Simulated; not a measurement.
# CaBe2AsP (built on the sites of a database entry of CaBe2P2): phonon inputs changed

Wanted: the effect of changed and faulty phonon settings on CaBe2AsP (built on the sites of a database entry of CaBe2P2).

Main program and level: unnamed code; DFT r2SCAN, scalar-relativistic, plane waves, PAW.

The structure was built from a prototype and need not be the compound's stable phase.

### Step 1. Set-up

It takes space group P3m1 (No. 156, trigonal). The conventional cell has a = 3.808 Å, b = 3.808 Å, c = 6.695 Å, α = 90.00°, β = 90.00°, γ = 120.00°. Nearest to Ca lie 3 P at 2.88 Å and 3 As at 2.92 Å. Be has 1 P at 2.23 Å and 3 As at 2.30 Å nearest. Be has 3 P at 2.28 Å and 1 As at 2.32 Å nearest. P has 4 Be at 2.23 to 2.28 Å and 3 Ca at 2.88 Å nearest. Nearest to As lie 4 Be at 2.30 to 2.32 Å and 3 Ca at 2.92 Å. Farther neighbours are not listed.

### Step 2. Zone-centre response

The cell comes from relaxations at this level that are not shown. The zone centre comes first: it holds the modes that light can see, as far as symmetry allows. The response to a homogeneous field gives the Born charges and the dielectric tensor.

input.yaml reads:

```yaml
crystal:
  lattice:
    - [3.807956007, 2.8985e-06, 0.0]
    - [-1.9039805136, 3.2977851893, 0.0]
    - [0.0, 0.0, 6.695054591]
  atoms:
    - { symbol: Ca, position: [0.0, 0.0, -0.0058031226] }
    - { symbol: Be, position: [0.6666666667, 0.3333333333, 0.3824061131] }
    - { symbol: Be, position: [0.3333333333, 0.6666666667, 0.6273114976] }
    - { symbol: P, position: [0.6666666667, 0.3333333333, 0.7156739939] }
    - { symbol: As, position: [0.3333333333, 0.6666666667, 0.2804115179] }
kpoints:
  mp_grid: { grid: [9, 9, 4] }
hamiltonian:
  xc: r2scan
scf:
  occupations: { method: fixed }
output:
  eigenvalues: true
phonons:
  method: dfpt
  dielectric: true
  rigid_motions: translations
```

Run with:

```sh
$ dft run input.yaml --threads 8 --pin off --max-ram 14336MiB --backend cpu --events-out ev --progress --plain --runs-dir out
```

Numbers of over 12 decimals in the logs are rounded to 6 here.

Output:

```text
Engine: dft, aarch64-unknown-linux-gnu
Pseudopotentials: kind: paw
Pseudopotential: Ca, paw, valence charge 10, recommended cutoff 500 eV (meta_gga), Ca.paw
Pseudopotential: Be, paw, valence charge 2, recommended cutoff 500 eV (meta_gga), Be.paw
Pseudopotential: P, paw, valence charge 5, recommended cutoff 500 eV (meta_gga), P.paw
Pseudopotential: As, paw, valence charge 15, recommended cutoff 500 eV (meta_gga), As.paw
Functional definition: r2SCAN
  parameter k0 = 0.174
  parameter k1 = 0.065
  parameter a1 = 4.9479
  exchange = r2scan_x(k0 = k0, k1 = k1, a1 = a1)
  correlation = r2scan_c
Crystal: 5 atoms, lattice volume = 84.075 Å³
Basis set: ecut = 500 eV, 2071 PW (Γ), exchange–correlation on 180×180×300 points (216 copies of the dense FFT grid, shifted against one another)
Bands: 22, of which v1, the nominal top of the filled ones, is band 17 counted from 1 (16 counted from 0)
Symmetry: 6 space group operations
k-points: 95 of 324 (irreducible under 2 space group operations, time reversal used)
Non-local potential: Ca, projectors of the file, l = 0: 3, l = 1: 2, l = 2: 2
Non-local potential: Be, projectors of the file, l = 0: 2, l = 1: 2, l = 2: 1
Non-local potential: P, projectors of the file, l = 0: 2, l = 1: 2, l = 2: 2
Non-local potential: As, projectors of the file, l = 0: 2, l = 1: 2, l = 2: 3, l = 3: 1
PAW form: soft (Blöchl's): semilocal exchange-correlation on the pseudo side does not see the compensation charge
PAW frozen core: Ca, regenerated for the run's functional (the file was generated under x = pbe(κ = 0.804, μ = 0.219515), c = pbe(β = 0.066725))
PAW frozen core: Be, regenerated for the run's functional (the file was generated under x = pbe(κ = 0.804, μ = 0.219515), c = pbe(β = 0.066725))
PAW frozen core: P, regenerated for the run's functional (the file was generated under x = pbe(κ = 0.804, μ = 0.219515), c = pbe(β = 0.066725))
PAW frozen core: As, regenerated for the run's functional (the file was generated under x = pbe(κ = 0.804, μ = 0.219515), c = pbe(β = 0.066725))
PAW one-centre angular grid: Ca, 302 points (default); XC on 160 Gauss nodes
PAW one-centre angular grid: Be, 302 points (default); XC on 255 of its mesh's 2635 points in the sphere
PAW one-centre angular grid: P, 302 points (default); XC on 160 Gauss nodes
PAW one-centre angular grid: As, 590 points (default); XC on 160 Gauss nodes
Initial density: superposition of atomic densities (neutral atoms: chi_scale 0, normalization atom), corrected by the library's trained network
Initial wavefunctions: pseudopotential atomic-orbital guess
Functional: x = r2scan, c = r2scan; τ floored in thin density (d = 2e-4 eV/Å³)
SCF iter   1: F=—  HF=-7635.988359 eV  |F-HF|=—  |Δ(HF+E_count)|=         —  Δρ=5.66e-3  dr2=4.77e-2  dr2_τ=4.79e-2  ethr=1.77e-3  ⟨swp⟩=5.2  Hψ=9083  notcnv=0  defer=263
preconditioner: auto → Resta (q_TF=auto, 2.346 Å⁻¹)  ε∞=4.3  [insulator: Δε(μ)=0.999 eV  Ē_g=8.875 eV  n_scr=22 (ndim 8)  ℏωp=16.2 eV  f_vac=0.001  ε∞_Penn≈4.3]
SCF iter   2: F=—  HF=-7636.115063 eV  |F-HF|=—  |Δ(HF+E_count)|=   1.27e-1  Δρ=3.23e-3  dr2=1.41e-2  dr2_τ=1.56e-4  ethr=1.40e-4  ⟨swp⟩=3.8  Hψ=5423  notcnv=0  defer=281
SCF iter   3: F=—  HF=-7636.113054 eV  |F-HF|=—  |Δ(HF+E_count)|=   2.01e-3  Δρ=1.03e-3  dr2=1.10e-3  dr2_τ=5.14e-5  ethr=4.15e-5  ⟨swp⟩=4.3  Hψ=4068  notcnv=0  defer=283
SCF iter   4: F=—  HF=-7636.112971 eV  |F-HF|=—  |Δ(HF+E_count)|=   8.33e-5  Δρ=3.51e-4  dr2=8.19e-5  dr2_τ=7.45e-6  ethr=3.22e-6  ⟨swp⟩=2.1  Hψ=3720  notcnv=0  defer=283
SCF iter   5: F=—  HF=-7636.112998 eV  |F-HF|=—  |Δ(HF+E_count)|=   2.72e-5  Δρ=9.33e-5  dr2=9.52e-6  dr2_τ=2.61e-7  ethr=2.41e-7  ⟨swp⟩=2.5  Hψ=3076  notcnv=0  defer=281
SCF iter   6: F=—  HF=-7636.113001 eV  |F-HF|=—  |Δ(HF+E_count)|=   2.67e-6  Δρ=1.82e-5  dr2=7.29e-7  dr2_τ=1.68e-8  ethr=2.80e-8  ⟨swp⟩=2.0  Hψ=2755  notcnv=0  defer=278
SCF iter   7: F=—  HF=-7636.113001 eV  |F-HF|=—  |Δ(HF+E_count)|=   8.57e-8  Δρ=6.37e-6  dr2=3.53e-8  dr2_τ=9.13e-10  ethr=2.14e-9  ⟨swp⟩=2.0  Hψ=3610  notcnv=0  defer=273
SCF iter   8: F=—  HF=-7636.113001 eV  |F-HF|=—  |Δ(HF+E_count)|=   1.58e-8  Δρ=1.05e-6  dr2=1.24e-9  dr2_τ=4.61e-11  ethr=1.04e-10  ⟨swp⟩=2.0  Hψ=2787  notcnv=0  defer=273
SCF iter   9: F=-7636.113001 eV  HF=-7636.113001 eV  |F-HF|=1.09e-11  |Δ(HF+E_count)|=  5.70e-10  Δρ=1.78e-7  dr2=3.10e-11  dr2_τ=1.86e-12  ethr=1.00e-12  ⟨swp⟩=16.3  Hψ=20927  notcnv=0
SCF 1 converged in 9 iterations: F = -7636.113001 eV  dr2 = 3.10e-11
  greatest PAW one-centre occupation: 0.999 electrons in one spin orbital (limit 2), on the As atom at site 4 (counted from 0), in its partial waves of l = 2
NSCF: frozen V_eff on 4 k-points
DFPT response loops at Γ: preconditioner auto → Resta (q_TF=auto, 2.346 Å⁻¹)  ε∞=8.0 (no band partly filled); β = 1.00, the filter's whole step (`scf.mixing.beta` (0.50) is not read by the response loops at its default; to damp them type it under 1.00, their step now; it binds the ground state too); Broyden in place of MSR1
── the response to a field inside a basis, on 12×12×6 k-points: an SCF that follows is theirs, and a resumed run solves both again ──
Bands: 18, of which v1, the nominal top of the filled ones, is band 17 counted from 1 (16 counted from 0)
k-points: 234 of 864 (irreducible under 2 space group operations, time reversal used)
Initial density: handed on by an earlier stage of this run
Initial wavefunctions: pseudopotential atomic-orbital guess (no wavefunctions were taken with the density)
Eigensolver: Dense (234 Hₖ)
SCF iter   1: F=—  HF=-7636.102038 eV  |F-HF|=—  |Δ(HF+E_count)|=         —  Δρ=1.48e-4  dr2=4.48e-6  dr2_τ=4.98e-6  ethr=1.00e-1
preconditioner: auto → Resta (q_TF=auto, 2.346 Å⁻¹)  ε∞=6.0  [insulator: Δε(μ)=0.983 eV  Ē_g=7.258 eV  n_scr=22 (ndim 8)  ℏωp=16.2 eV  f_vac=0.000  ε∞_Penn≈6.0]
SCF iter   2: F=—  HF=-7636.102046 eV  |F-HF|=—  |Δ(HF+E_count)|=   8.27e-6  Δρ=8.07e-5  dr2=1.31e-6  dr2_τ=1.15e-6  ethr=1.32e-8
SCF iter   3: F=-7636.102048 eV  HF=-7636.102048 eV  |F-HF|=2.60e-9  |Δ(HF+E_count)|=   2.49e-6  Δρ=1.00e-5  dr2=7.93e-8  dr2_τ=8.74e-9  ethr=3.85e-9
SCF 1 converged in 3 iterations: F = -7636.102048 eV  dr2 = 7.93e-8
DFPT response loops at Γ: preconditioner auto → Resta (q_TF=auto, 2.346 Å⁻¹)  ε∞=7.8 (no band partly filled); β = 1.00, the filter's whole step (`scf.mixing.beta` (0.50) is not read by the response loops at its default; to damp them type it under 1.00, their step now; it binds the ground state too); Broyden in place of MSR1
WARN: field response: ε∞ stands inside a basis, on 12×12×6 points; the force constants stand on the 9×9×4 k-mesh, whose period is 9.61 times the interband length at k = (0.0000, 0.0000, 0.0000), direct gap 1.680 eV, under 14: take them and everything formed from them as unconverged, and compare with a denser kpoints.mp_grid
SCF converged after 9 iterations
Free energy (F): -7636.113001 eV
Harris-Foulkes:  -7636.113001 eV  (|F-HF|=1.09e-11)
Internal energy: -7636.113001 eV  (E = F + TS)
E sigma→0 (E₀):  -7636.113001 eV
Fermi energy:    8.319540 eV
--- Per-component energies (eV) ---
  E_band       = -377.876118
  E_kinetic    = 493.057577
  E_local      = -3003.087562  (includes V_loc(G=0)·N_el)
  E_nonlocal   = -565.418174
  E_hartree    = 1459.331305
  E_xc         = -308.738896
  E_vxc        = -389.672611  (∫ρ·V_xc dr)
  E_paw        = -3409.226820  (= ΣΔE_a)
  E_vpaw       = 148.005831  (= ΣTr[D̂ρ^β])
  E_aug_tail   = -0.000011  (compensation charges beyond the density's cutoff)
  E_vtau       = 20.576266  (kinetic-family band-sum trace: ∫τ·v_τ [+ j·A + Jᵃ·Aᵃ] dr)
  E_ewald      = -2300.237450
  E_core_change = -1.792969  (= ΣΔE_core)
  E_smearing   = -0.000000  (= −TS)
  E_closure    = -0.000000  (closes the sum)
  Σ components = -7636.113001   (vs F -7636.113001, Δ=0.00e0)
--- Band table (eV; the first three rows and the last of 95) ---
  k-point 0: bands = [... 13 lower, 6.4356, 7.8536, 8.3195, 8.3195, 9.9994, 11.1612, 11.1612, 11.1897, ... 1 higher]
  k-point 1: bands = [... 13 lower, 6.5471, 6.6686, 8.0002, 8.0002, 10.4563, 11.2998, 11.2998, 11.4510, ... 1 higher]
  k-point 2: bands = [... 13 lower, 6.7037, 6.7037, 7.6758, 7.6758, 10.5798, 11.1894, 11.1894, 11.6715, ... 1 higher]
  k-point 94: bands = [... 13 lower, 4.4520, 5.1365, 5.7538, 6.4794, 10.5353, 10.7171, 12.4945, 12.7314, ... 1 higher]
--- Phonons (Γ-DFPT): 10 representative perturbations + reference, on 95 of 324 k-points (Σ response iterations 72) ---
  k mesh reduced under 2 symmetry operations, with k and −k counted as one. Each operation leaves every solved perturbation unchanged. A smaller set is not considered because the functional reads the kinetic-energy density
  ASR residual: 2.182e-4 → 0.000e0 eV/Å²; symmetrization residual: 8.850e-5 eV/Å²
  ASR residual per site (eV/Å²): 6.77e-5 1.08e-4 2.18e-4 6.63e-5 1.44e-4
  Γ frequencies (cm⁻¹): 0.00 0.00 0.00 120.14 120.14 194.60 194.60 228.38 291.39 405.17 435.41 435.41 451.22 451.22 505.64
  ε∞ (high-frequency dielectric tensor):
        8.669792     0.000000    -0.000000
        0.000000     8.669792     0.000000
       -0.000000     0.000000     9.209804
  ε⁰ (static dielectric tensor: ions relaxed, cell fixed):
       13.284692     0.000000    -0.000000
        0.000000    13.284692     0.000000
       -0.000000     0.000000    16.648771
  ε⁰ − ε∞ (ionic part):
        4.614901     0.000000    -0.000000
        0.000000     4.614901     0.000000
       -0.000000     0.000000     7.438967
  softest optical mode at Γ: 120.14 cm⁻¹; the repairs (sum rule, projections) moved no ω² at Γ by more than (6.83 cm⁻¹)²
  Born effective charges Z* (e; rows j = field, columns β = displacement):
    site 0:
         2.12044    0.00000   -0.00000
         0.00000    2.12044    0.00000
        -0.00000    0.00000    3.39544
    site 1:
         1.44960    0.00000    0.00000
         0.00000    1.44960    0.00000
         0.00000    0.00000    1.24863
    site 2:
         1.57721    0.00000    0.00000
         0.00000    1.57721    0.00000
         0.00000    0.00000    1.40242
    site 3:
        -2.66270   -0.00000    0.00000
        -0.00000   -2.66270   -0.00000
         0.00000   -0.00000   -3.13003
    site 4:
        -2.48455   -0.00000   -0.00000
        -0.00000   -2.48455   -0.00000
        -0.00000   -0.00000   -2.91646
  Z* charge neutrality: 3.894e-3 e pre-enforcement
  solved inside a basis spanned on kpoints, on 12×12×6 k-points, its susceptibility summed on 16×16×8: ε∞ is read to err by 3.2e-2, Z* by 2.2e-2 e (field_mesh: kpoints solves on kpoints); Z* is corrected for what the basis lacks
  optical modes at Γ without the LO–TO term, one row a degenerate level:
      ω (cm⁻¹)  modes    IR ((D/Å)²/amu)
        120.14      2             0.1499
        194.60      2             6.0212
        228.38      1            10.1842
        291.39      1             4.8015
        405.17      1             0.0001
        435.41      2            36.8621
        451.22      2             0.0018
        505.64      1            10.5934
  optical modes at Γ + LO–TO along q̂ = [1.0000, 0.0000, 0.0000]:
      ω (cm⁻¹)  modes    IR ((D/Å)²/amu)
        120.14      1             0.0750
        120.68      1             0.0263
        194.60      1             3.0106
        210.54      1             1.5971
        228.38      1            10.1842
        291.39      1             4.8015
        405.17      1             0.0001
        435.41      1            18.4311
[...]
optical modes at Γ + LO–TO along q̂ = [0.0000, 1.0000, 0.0000]:
      ω (cm⁻¹)  modes    IR ((D/Å)²/amu)
[...]
451.22      1             0.0001
        451.22      1             0.0009
        495.94      1            19.8940
        505.64      1            10.5934
  optical modes at Γ + LO–TO along q̂ = [0.0000, 0.0000, 1.0000]:
      ω (cm⁻¹)  modes    IR ((D/Å)²/amu)
        120.14      2             0.1499
        194.60      2             6.0212
        258.81      1             2.1401
        323.88      1             8.1642
        405.17      1             0.0002
        435.41      2            36.8621
        451.22      2             0.0018
        539.74      1            15.2747
```

Run time: 4.1 min. Hardware: 8 threads of Arm Neoverse V1, shared host; peak memory 3.3 GiB; 31 min of CPU time.

Reading the cycles: dr2 is the Hartree energy of the density residual (eV), the measure of convergence; HF is the Harris–Foulkes estimate of the energy, which meets the free energy F at convergence.

Numbers from this step:

```
gap on the k-mesh                                       : 0.9416 eV
volume per atom                                         : 16.82 Å³
sum-rule residual before enforcement                    : 2.18e-4 eV/Å²
miss of the charge sum rule                             : 0.003894 e
estimated error of the dielectric tensor                : 0.03215
estimated error of the Born charges                     : 0.02152 e
point group                                             : 3m
highest optical mode at the zone centre (no LO-TO term) : 505.6 cm⁻¹
lowest optical zone-centre mode                         : 120.1 cm⁻¹
mean high-frequency dielectric constant                 : 8.850
largest Born charge (third of the trace)                : -2.818 e
mean static dielectric constant                         : 14.41
top of the zone-centre spectrum with the field          : 539.7 cm⁻¹
```

Without the LO-TO term. Patterns of degenerate modes are one choice out of their space. Modes at Γ, with each element's share of the kinetic energy:

| mode | frequency (cm⁻¹) | symmetry | Ca % | Be % | P % | As % |
| --- | --- | --- | --- | --- | --- | --- |
| 1 | 0.0 | acoustic | 24 | 11 | 19 | 46 |
| 2 | 0.0 | acoustic | 24 | 11 | 19 | 46 |
| 3 | 0.0 | acoustic | 24 | 11 | 19 | 46 |
| 4 | 120.1 | E | 8 | 15 | 37 | 41 |
| 5 | 120.1 | E | 8 | 15 | 37 | 41 |
| 6 | 194.6 | E | 68 | 8 | 20 | 4 |
| 7 | 194.6 | E | 68 | 8 | 20 | 4 |
| 8 | 228.4 | A1 | 60 | 1 | 0 | 39 |
| 9 | 291.4 | A1 | 12 | 9 | 68 | 12 |
| 10 | 405.2 | A1 | 1 | 94 | 4 | 2 |
| 11 | 435.4 | E | 0 | 80 | 15 | 4 |
| 12 | 435.4 | E | 0 | 80 | 15 | 4 |
| 13 | 451.2 | E | 0 | 86 | 8 | 6 |
| 14 | 451.2 | E | 0 | 86 | 8 | 6 |
| 15 | 505.6 | A1 | 4 | 86 | 9 | 1 |

Displacements in mode 4 (120.1 cm⁻¹), the largest set to 1:
```
Ca1  0.00 -0.40  0.00
Be2  0.00  0.61  0.00
Be3  0.00 -0.99  0.00
P4   0.00 -1.00  0.00
As5  0.00  0.67  0.00
```

Displacements in mode 13 (451.2 cm⁻¹), the largest set to 1:
```
Ca1  0.00  0.00  0.00
Be2 -0.04  1.00  0.00
Be3  0.03 -0.74  0.00
P4  -0.01  0.20  0.00
As5  0.00 -0.11  0.00
```

Before it was imposed, the acoustic sum rule was missed by 2.2e-4 eV/Å² and the charge sum rule by 0.0039 e. Small misses are needed for a sound result but don't prove that mesh and cutoff are converged. The lowest optical mode is real, 120 cm⁻¹.

The log warns of the k mesh: “the force constants stand on the 9×9×4 k-mesh, whose period is 9.61 times the interband length at k = (0.0000, 0.0000, 0.0000), direct gap 1.680 eV, under 14: take them and everything formed from them as unconverged”.

(Part 1 of 2 ends here.)

[Logs are printed without paths, hosts, clocks, repeated set-up lines and the standing remarks that a program may print on its own settings, such as how far it seeks lower states.]

[Hosts, paths, dates, database ids (printed as entryN), source tags and the programs' standing remarks are cut or masked in the printed files.]
